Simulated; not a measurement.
# TiS2 (model cell, started as fluorite): a soft mode frozen in, part 2 of 2

Aim: this structure of TiS2 (model cell, started as fluorite) is to be tested for unstable modes, and one is followed downhill.

DFT PBE, scalar-relativistic, plane waves, PAW.

So far, highest frequency on the path or at a solved wavevector (cm⁻¹): step 2 (response at finite wavevector) 309. Also lowest frequency on the path (cm⁻¹): step 2 -265.

The structure was built from a prototype and need not be the compound's stable phase.

## (4) The mode frozen in, largest atomic shift 0.22 Å

The atoms are moved along the unstable eigenvector, the largest shift by 0.22 Å, with the cell fixed.

Input file input.yaml:

```yaml
crystal:
  lattice:
    - [0.0, 0.0, -5.994461123]
    - [5.994461123, 0.0, 0.0]
    - [2.9972305615, -5.994461123, -2.9972305615]
  atoms:
    - { symbol: Ti, position: [0.0, 0.0, 0.0] }
    - { symbol: Ti, position: [0.5, 0.5, 0.0] }
    - { symbol: Ti, position: [0.75, 0.25, 0.5] }
    - { symbol: Ti, position: [0.25, 0.75, 0.5] }
    - { symbol: S, position: [0.625, 0.6617005466, 0.25] }
    - { symbol: S, position: [0.125, 0.0882994534, 0.25] }
    - { symbol: S, position: [0.3382994534, 0.875, 0.75] }
    - { symbol: S, position: [0.9117005466, 0.375, 0.75] }
    - { symbol: S, position: [0.4117005466, 0.375, 0.75] }
    - { symbol: S, position: [0.8382994534, 0.875, 0.75] }
    - { symbol: S, position: [0.125, 0.5882994534, 0.25] }
    - { symbol: S, position: [0.625, 0.1617005466, 0.25] }
kpoints:
  mp_grid: { grid: [6, 6, 6] }
hamiltonian:
  xc: pbe
scf:
  occupations: { method: methfessel_paxton, width: 0.15 }
output:
  forces: true
  stress: true
  eigenvalues: true
```

Run with:

```sh
> dft run input.yaml --threads 4 --pin off --max-ram 7168MiB --backend cpu --events-out ev --progress --plain --runs-dir out
```

Numbers of over 12 decimals in the logs are rounded to 6 here.

The program printed:

```text
[...]
Crystal: 12 atoms, lattice volume = 215.402 Å³
Basis set: ecut = 420 eV, 4197 PW (Γ), exchange–correlation on 90×90×100 points (8 copies of the dense FFT grid, shifted against one another)
Bands: 60, of which v1, the nominal top of the filled ones, is band 48 counted from 1 (47 counted from 0)
Symmetry: 16 space group operations
[...]
k-points: 30 of 216
[...]
k-point 0: bands = [... 44 lower, 8.9673, 9.0189, 9.1666, 9.3212, 9.4306, 9.8248, 9.9271, 10.0201, ... 8 higher]
  k-point 1: bands = [... 44 lower, 8.9809, 8.9829, 8.9829, 9.3628, 9.4422, 9.7408, 9.8194, 9.9682, ... 8 higher]
  k-point 2: bands = [... 44 lower, 8.7668, 8.9455, 8.9455, 9.3012, 9.4922, 9.5067, 9.6359, 9.8161, ... 8 higher]
  k-point 29: bands = [... 44 lower, 7.4237, 7.4237, 8.1630, 8.1630, 9.5803, 9.5803, 9.6271, 9.6271, ... 8 higher]
[key lines of the parts left out:]
SCF converged after 7 iterations
Free energy (F): -17225.753697 eV
Fermi energy:    9.480017 eV
P = ⅓ Tr σ = 1.0296 GPa (10.296 kbar)
```

Elapsed: 6 s, on 4 threads of Arm Neoverse V1, shared host; peak memory 0.81 GiB.

Numbers from this step:

| Item | Value |
| --- | --- |
| pressure | 1.030 GPa |
| energy from the undistorted cell | -18.69 meV/atom |

The energy, extrapolated to zero smearing, is -18.69 meV/atom against the undistorted cell.

The run ends at a pressure of 1.03 GPa, with forces up to 0.046 eV/Å.

## (5) Energy along the mode, all amplitudes (two of the runs are shown above)

An imaginary frequency means negative curvature, so the energy should fall and then rise again as anharmonic terms take over.

Numbers from this step:

```
depth at the lowest point sampled  : 18.69 meV/atom
largest atomic shift at that point : 0.22 Å
```

The energy from the parent by largest atomic shift:

| largest atomic shift (Å) | energy from the parent (meV/atom) |
| --- | --- |
| 0.000 | 0 |
| 0.040 | -1.91 |
| 0.080 | -5.99 |
| 0.140 | -13.0 |
| 0.220 | -18.7 |
| 0.320 | -16.4 |
| 0.450 | 2.52 |
| 0.600 | 45.1 |

Displacement at unit largest shift by atom:

| atom | x (Å) | y (Å) | z (Å) | size |
| --- | --- | --- | --- | --- |
| Ti1 | 0.00 | 0.00 | 0.00 | 0.00 |
| Ti2 | 0.00 | 0.00 | 0.00 | 0.00 |
| Ti3 | 0.00 | 0.00 | 0.00 | 0.00 |
| Ti4 | 0.00 | 0.00 | 0.00 | 0.00 |
| S5 | 1.00 | 0.00 | 0.00 | 1.00 |
| S6 | -1.00 | 0.00 | 0.00 | 1.00 |
| S7 | 0.00 | 0.00 | 1.00 | 1.00 |
| S8 | 0.00 | 0.00 | -1.00 | 1.00 |
| S9 | 0.00 | 0.00 | -1.00 | 1.00 |
| S10 | 0.00 | 0.00 | 1.00 | 1.00 |
| S11 | -1.00 | 0.00 | 0.00 | 1.00 |
| S12 | 1.00 | 0.00 | 0.00 | 1.00 |

The lowest of the steps tried is at 0.22 Å, 18.7 meV/atom below the parent; the bottom of the well need not coincide with a step.

## (6) Relaxation from the frozen mode

Starting from the lowest point found, all atoms and the cell are let go, so that strain and other modes of the same symmetry can join in.

input.yaml: that of step 4 with these lines changed.

```diff
@@ -28 +28,6 @@
   eigenvalues: true
+relax:
+  adjacent_minimum: "off"
+  f_tol: 0.002
+  max_steps: 120
+  cell: { stress_tol: 0.03 }
```

The program printed:

```text
[...]
Crystal: 12 atoms, lattice volume = 215.402 Å³
Basis set: ecut = 420 eV, 4197 PW (Γ), exchange–correlation on 90×90×100 points (8 copies of the dense FFT grid, shifted against one another)
Bands: 60, of which v1, the nominal top of the filled ones, is band 48 counted from 1 (47 counted from 0)
Symmetry: 16 space group operations
[...]
k-points: 30 of 216
[...]
SCF iter   1: F=—  HF=-17225.770657 eV  |F-HF|=—  |Δ(HF+E_count)|=         —  Δρ=7.87e-3  dr2=2.05e-1  ethr=1.77e-3  ⟨swp⟩=5.1  Hψ=6675  notcnv=0
[...]
SCF iter   7: F=-17225.753697 eV  HF=-17225.753697 eV  |F-HF|=5.27e-9  |Δ(HF+E_count)|=   3.01e-8  S|Δr|=    0.00e0  Δρ=2.01e-6  dr2=6.94e-9  ethr=1.04e-10  ⟨swp⟩=6.8  Hψ=6508  notcnv=0
SCF 1 converged in 7 iterations: F = -17225.753697 eV  dr2 = 6.94e-9
[...]
relax step   1: F+E_penalty+E_count = -17225.75369744 eV  Δ(F+E_penalty+E_count) = +0.000e0 eV  max|allowed force component| = 4.635e-2 eV/Å  Δτ_max = 0.0000 Å  P = +1.030 GPa  Ω = 215.402 Å³  (7 SCF iters, dr2 threshold 1.00e-7 eV, accepted)
Crystal: 12 atoms, lattice volume = 218.561 Å³
Basis set: ecut = 420 eV, 4269 PW (Γ), exchange–correlation on 90×90×100 points (8 copies of the dense FFT grid, shifted against one another)
[...]
SCF iter   6: F=-17225.769907 eV  HF=-17225.769907 eV  |F-HF|=1.56e-8  |Δ(HF+E_count)|=   2.83e-7  S|Δr|=    0.00e0  Δρ=3.01e-6  dr2=1.71e-8  ethr=1.25e-9  ⟨swp⟩=5.0  Hψ=6534  notcnv=0
SCF 2 converged in 6 iterations: F = -17225.769907 eV  dr2 = 1.71e-8
relax step   2: F+E_penalty+E_count = -17225.76990724 eV  Δ(F+E_penalty+E_count) = -1.621e-2 eV  max|allowed force component| = 5.550e-2 eV/Å  Δτ_max = 0.0156 Å  P = -0.385 GPa  Ω = 218.561 Å³  energy of the carried Pulay correction = -1.906e-4 eV  (6 SCF iters, dr2 threshold 1.20e-6 eV, accepted)
Crystal: 12 atoms, lattice volume = 218.317 Å³
[...]
SCF iter   5: F=-17225.773865 eV  HF=-17225.773866 eV  |F-HF|=6.95e-7  |Δ(HF+E_count)|=   6.43e-7  S|Δr|=    0.00e0  Δρ=1.52e-5  dr2=7.83e-7  ethr=1.25e-9  ⟨swp⟩=3.1  Hψ=5856  notcnv=0
SCF 3 converged in 5 iterations: F = -17225.773865 eV  dr2 = 7.83e-7
relax step   3: F+E_penalty+E_count = -17225.77386512 eV  Δ(F+E_penalty+E_count) = -3.958e-3 eV  max|allowed force component| = 4.411e-2 eV/Å  Δτ_max = 0.0043 Å  P = -0.204 GPa  Ω = 218.317 Å³  energy of the carried Pulay correction = -1.759e-4 eV  (5 SCF iters, dr2 threshold 1.20e-6 eV, accepted)
[...]
relax step   4: F+E_penalty+E_count = -17225.77821361 eV  Δ(F+E_penalty+E_count) = -4.348e-3 eV  max|allowed force component| = 4.955e-3 eV/Å  Δτ_max = 0.0288 Å  P = +0.191 GPa  Ω = 218.118 Å³  energy of the carried Pulay correction = -1.640e-4 eV  (7 SCF iters, dr2 threshold 1.73e-7 eV, accepted)
[...]
relax step   5: F+E_penalty+E_count = -17225.77862351 eV  Δ(F+E_penalty+E_count) = -4.099e-4 eV  max|allowed force component| = 3.440e-4 eV/Å  Δτ_max = 0.0013 Å  P = +0.039 GPa  Ω = 218.435 Å³  energy of the carried Pulay correction = -1.830e-4 eV  (5 SCF iters, dr2 threshold 1.65e-7 eV, accepted)
[...]
relax step   6: F+E_penalty+E_count = -17225.77863025 eV  Δ(F+E_penalty+E_count) = -6.734e-6 eV  max|allowed force component| = 8.964e-5 eV/Å  Δτ_max = 0.0002 Å  P = +0.001 GPa  Ω = 218.523 Å³  energy of the carried Pulay correction = -1.883e-4 eV  (5 SCF iters, dr2 threshold 4.82e-9 eV, accepted)
[...]
SCF iter   5: F=-17225.778810 eV  HF=-17225.778810 eV  |F-HF|=0.00e0  |Δ(HF+E_count)|=    0.00e0  S|Δr|=    0.00e0  Δρ=4.65e-8  dr2=5.01e-12  ethr=1.00e-12  ⟨swp⟩=4.5  Hψ=5962  notcnv=0
SCF 7 converged in 5 iterations: F = -17225.778810 eV  dr2 = 5.01e-12
[...]
relax step   7: F+E_penalty+E_count = -17225.77880952 eV  Δ(F+E_penalty+E_count) = -1.793e-4 eV  max|allowed force component| = 8.819e-5 eV/Å  Δτ_max = 0.0000 Å  P = +0.002 GPa  Ω = 218.523 Å³  stress off target by 1.63e-3 GPa  SCF on the basis re-selected at this cell (its energy is not comparable with the rows above)  (5 SCF iters)
basis re-selected at this cell: Δ(F+E_penalty+E_count) = -1.793e-4 eV, ΔP = +0.000 GPa vs the last step (what re-selecting the basis moved, of the pressure what is left beyond the Pulay correction that the steps carried, after the strain that the cell walked since its last selection, with what the two solves' SCF thresholds leave and, on support functions, any second-order correction that the steps lacked; it is no m [...]
SCF converged after 5 iterations
[...]
Free energy (F): -17225.778810 eV
[...]
Internal energy: -17225.806502 eV  (E = F + TS)
E sigma→0 (E₀):  -17225.785733 eV
Entropy (-TS):   0.027693 eV (2.308 meV/atom)
Fermi energy:    9.235339 eV
[...]
--- Forces (eV/Å), atoms counted from 1 ---
  atom   1  Ti     0.00000000    -0.00000000     0.00000000
  atom   2  Ti    -0.00000000     0.00000000     0.00000000
  atom   3  Ti     0.00000000    -0.00000000     0.00000000
  atom   4  Ti    -0.00000000     0.00000000     0.00000000
  atom   5  S      0.00008819     0.00000000     0.00000000
  atom   6  S     -0.00008819    -0.00000000     0.00000000
  atom   7  S      0.00000000    -0.00000000     0.00008819
  atom   8  S      0.00000000     0.00000000    -0.00008819
  atom   9  S     -0.00000000    -0.00000000    -0.00008819
  atom  10  S      0.00000000     0.00000000     0.00008819
  atom  11  S     -0.00008819     0.00000000     0.00000000
  atom  12  S      0.00008819     0.00000000     0.00000000
  max |Σ_I F_I| component: 2.26e-17 eV/Å
--- Stress (GPa, compression-positive) ---
        0.001632       0.000000       0.000000
        0.000000       0.001404       0.000000
        0.000000       0.000000       0.001632
  P = ⅓ Tr σ = 0.0016 GPa (0.016 kbar)
--- Band table (eV; the first three rows and the last of 30) ---
  k-point 0: bands = [... 44 lower, 8.8194, 8.8194, 8.8897, 9.0561, 9.1367, 9.6058, 9.6831, 9.7267, ... 8 higher]
  k-point 1: bands = [... 44 lower, 8.5980, 8.8399, 8.8399, 9.1388, 9.1736, 9.5192, 9.5518, 9.6893, ... 8 higher]
  k-point 2: bands = [... 44 lower, 8.3544, 8.8109, 8.8109, 8.9573, 9.2882, 9.2982, 9.4646, 9.5648, ... 8 higher]
  k-point 29: bands = [... 44 lower, 7.2393, 7.2393, 7.8812, 7.8812, 9.3627, 9.3627, 9.4249, 9.4249, ... 8 higher]
--- Relaxed structure (6 steps of the walk, 6 accepted, 1 SCFs on fresh bases) ---
  F+E_penalty+E_count = -17225.77880952 eV   max|allowed force component| = 8.819e-5 eV/Å   (the final SCF, on the basis selected at the relaxed cell)
  cell:  # Å, volume = 218.5231 Å³
    - [0.0, 0.0, -6.000482]
    - [6.000482, 0.0, 0.0]
    - [3.000241, -6.069110, -3.000241]
  atoms:
    - { symbol: Ti, position: [0, -1.2057821937494433e-19, 0] }
    - { symbol: Ti, position: [0.5, 0.5, 0] }
    - { symbol: Ti, position: [0.75, 0.25, 0.5] }
    - { symbol: Ti, position: [0.25, 0.75, 0.5] }
    - { symbol: S, position: [0.625000, 0.669645, 0.25] }
    - { symbol: S, position: [0.125, 0.080355, 0.25] }
    - { symbol: S, position: [0.330355, 0.875000, 0.75] }
    - { symbol: S, position: [0.919645, 0.375000, 0.75] }
    - { symbol: S, position: [0.419645, 0.375000, 0.75] }
    - { symbol: S, position: [0.830355, 0.875000, 0.75] }
    - { symbol: S, position: [0.125, 0.580355, 0.25] }
    - { symbol: S, position: [0.625000, 0.169645, 0.25] }
```

Wall time 47 s (4 threads); peak memory 0.85 GiB; 3.1 min of CPU time.

Relaxation path:

| step | energy less that of the first step (eV) | largest force component (eV/Å) | pressure (GPa) | volume (Å³) |
| --- | --- | --- | --- | --- |
| 1 | 0.0000 | 0.0464 | 1.03 | 215.40 |
| 2 | -0.0162 | 0.0555 | -0.39 | 218.56 |
| 3 | -0.0202 | 0.0441 | -0.20 | 218.32 |
| 4 | -0.0245 | 0.0050 | 0.19 | 218.12 |
| 5 | -0.0249 | 0.0003 | 0.04 | 218.43 |
| 6 | -0.0249 | 0.0001 | 0.00 | 218.52 |
| 7* | -0.0251 | 0.0001 | 0.00 | 218.52 |

Relaxation steps marked * repeat the geometry before them on a plane-wave basis chosen anew for their cell, so energy and pressure can jump there.

The run keeps the 16 symmetry operations that it works with, so distortions that break them were not tested.

| conventional cell, symmetrised | before | after | change |
| --- | --- | --- | --- |
| a (Å) | 5.994 | 6.000 | +0.1 % |
| b (Å) | 5.994 | 6.000 | +0.1 % |
| c (Å) | 11.989 | 12.138 | +1.2 % |
| volume (Å³/atom) | 17.95 | 18.21 | +1.4 % |

The atoms that moved most (Å, as changes of fractional coordinates times the final cell):

| atom | dx | dy | dz | length |
| --- | --- | --- | --- | --- |
| S9 | 0.000 | 0.000 | -0.048 | 0.048 |
| S11 | -0.048 | 0.000 | 0.000 | 0.048 |
| S5 | 0.048 | 0.000 | 0.000 | 0.048 |
| S8 | 0.000 | 0.000 | -0.048 | 0.048 |
| S6 | -0.048 | 0.000 | 0.000 | 0.048 |
| S7 | 0.000 | 0.000 | 0.048 | 0.048 |
| S12 | 0.048 | 0.000 | 0.000 | 0.048 |
| S10 | 0.000 | 0.000 | 0.048 | 0.048 |

Final coordinates:

```xyz
12
Lattice="0.0000 0.0000 -6.0005 6.0005 0.0000 0.0000 3.0002 -6.0691 -3.0002" Properties=species:S:1:pos:R:3 pbc="T T T"
Ti    0.0000    0.0000    0.0000
Ti    3.0002    0.0000   -3.0002
Ti    3.0002   -3.0346   -6.0005
Ti    6.0005   -3.0346   -3.0002
S     4.7683   -1.5173   -4.5004
S     1.2322   -1.5173   -1.5001
S     7.5006   -4.5518   -4.2325
S     4.5004   -4.5518   -7.7685
S     4.5004   -4.5518   -4.7683
S     7.5006   -4.5518   -7.2327
S     4.2325   -1.5173   -1.5001
S     1.7680   -1.5173   -4.5004
```

Numbers from this step:

```yaml
pressure: 0.001556 GPa
volume_per_atom: 18.21 Å³
```

The distorted start has space group I4_1/acd; the relaxation ends in I4_1/acd.

## (7) The phases reached

The phases reached along the modes that were followed are set side by side.

Energies are those of the first relaxation, on the mesh of the frozen mode; space group, volume and gap are those of the last relaxation. Phases, by row:

| mode frozen in | space group | energy from parent (meV/atom) | volume (Å³/atom) | gap on mesh (eV) | lowest zone-centre optical mode (cm⁻¹) | largest shift (Å) |
| --- | --- | --- | --- | --- | --- | --- |
| parent | Fm-3m | 0 | 17.95 | 0 | – | – |
| q = (0, -0.5, -0.5), 265i cm⁻¹ | P4_2/nmc | -91.3 | 18.31 | 0 | -135.8 | 0.361 |
| q = (0.25, -0.5, -0.25), 169i cm⁻¹ | I4_1/acd | -20.91 | 18.21 | 0 | – | 0.268 |

## (8) What came out

- unstable mode of the parent: q = (0.25, -0.5, -0.25), 169i cm⁻¹
- depth at the lowest point sampled: 18.7 meV/atom
- largest atomic shift at that point: 0.22 Å
- space group reached (within 0.01 Å): I4_1/acd
- energy gained over the parent (first relaxation, on the mesh of the frozen mode): 20.9 meV/atom
- volume per atom, phase reached: 18.2 Å³

What this shows: Along this mode the structure falls into I4_1/acd, 20.9 meV/atom below the parent. At the parent's cell the well is 18.69 meV/atom deep on the steps tried, with its lowest point at a shift of 0.22 Å. Relaxing atoms and cell changes the gain by +2.22 meV/atom against the lowest step (energies at zero smearing). The modes of the phase reached were not computed on this path. Of the 2 patterns followed to their end from this parent, this one ends 70.4 meV/atom above the lowest, P4_2/nmc. Each path keeps the symmetry of its pattern, so a lower phase may lie along a pattern not tried. With no gap, or one that is small against the smearing, the frequencies hang on the k mesh and the smearing, most of all near Kohn anomalies. A semilocal functional can close a gap that the real compound would have, so the metallic treatment may be an artefact of the level. The starting cell was built on a prototype and not taken from a measurement, so the phase need not exist.

[Logs are printed without paths, hosts, clocks, repeated set-up lines and the standing remarks that a program may print on its own settings, such as how far it seeks lower states.]

[Hosts, paths, dates, database ids (printed as entryN), source tags and the programs' standing remarks are cut or masked in the printed files.]
